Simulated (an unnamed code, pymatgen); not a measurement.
## Tl2H4Pd: calculated diffraction lines

Space group I4/mmm (no. 139), a = 4.9597 Å, c = 8.1133 Å.

| site | atom | x | y | z |
| --- | --- | --- | --- | --- |
| 4d | Tl | 1/2 | 0 | 1/4 |
| 2a | Pd | 0 | 0 | 0 |
| 8h | H | 0.2356 | 0.7644 | 0 |

A made-up structure: cell and coordinates come from a PBEsol relaxation of a made-up starting structure.

Give the powder pattern for neutrons of λ = 1 Å, 2θ from 2° to 50° (lines of intensity 0.5 or more; isotropic B of 0.34 Å² (Tl), 0.45 Å² (Pd) and 1.23 Å² (H)).

```tsv
2θ (°)	d (Å)	I	hkl
13.571	4.2317	8.6	101
14.160	4.0567	66.2	002
16.393	3.5070	19.6	110
21.726	2.6531	88.0	112
23.264	2.4799	100.0	200
24.313	2.3744	2.7	103
27.029	2.1395	10.7	211
27.338	2.1158	0.6	202
28.542	2.0283	2.0	004
33.090	1.7558	9.8	114
33.135	1.7535	3.5	220
33.901	1.7150	6.7	213
35.956	1.6199	5.4	301
36.196	1.6096	36.9	222
37.140	1.5700	76.2	204
37.180	1.5684	7.2	310
37.835	1.5422	1.1	105
39.972	1.4629	54.7	312
41.522	1.4106	4.0	303
43.402	1.3522	6.5	006
44.287	1.3265	4.5	224
44.889	1.3096	3.8	215
46.694	1.2617	19.5	116
47.530	1.2407	9.1	314
47.563	1.2399	2.2	400
49.695	1.1899	1.4	411
49.880	1.1858	17.9	402
```

The strongest lines are 200 at 23.26°, 112 at 21.73° and 204 at 37.14°. These are simulated lines (pymatgen; kinematic powder neutron diffraction, constant wavelength, bound coherent scattering lengths of natural elements, Lorentz factor 1/(sin² θ cos θ), nuclear scattering alone).

Intensity goes as |F|² × multiplicity × Lorentz factor, with F = Σ b exp(−B s²) × Σ exp 2πi(hx + ky + lz) over the elements, s = sin θ/λ (b in fm):

| hkl | s (Å⁻¹) | Tl: b·T × phase sum | Pd: b·T × phase sum | H: b·T × phase sum | abs F | m | L | I |
| --- | --- | --- | --- | --- | --- | --- | --- | --- |
| 200 | 0.202 | 8.66 × (4.00) | 5.80 × (2.00) | -3.56 × (-7.87) | 74.2 | 4 | 25.1 | 100.0 |
| 202 | 0.236 | 8.61 × (-4.00) | 5.76 × (2.00) | -3.49 × (-7.87) | 4.6 | 8 | 18.4 | 0.6 |
| 110 | 0.143 | 8.72 × (-4.00) | 5.86 × (2.00) | -3.65 × (0.06) | 23.4 | 4 | 49.7 | 19.7 |

For 200, |F| is 99 % of what all atoms in phase would give; for 202 it is 6 %.

Measured cost of the runs behind these results (Tl2H4Pd), all on 4 threads of AMD EPYC 7B13 (Zen 3), shared host:

| program | run | level | atoms | k-mesh | cutoff | wall time |
| --- | --- | --- | --- | --- | --- | --- |
| pymatgen | neutron powder pattern | – | – | – | – | 1.8 s |
| unnamed code | cell relaxation | PBEsol | 7 | 7×7×7 | 420 eV | 20 s |

[Logs are printed without paths, hosts, clocks, repeated set-up lines and the standing remarks that a program may print on its own settings, such as how far it seeks lower states.]

[A formula made up here can match a known compound.]
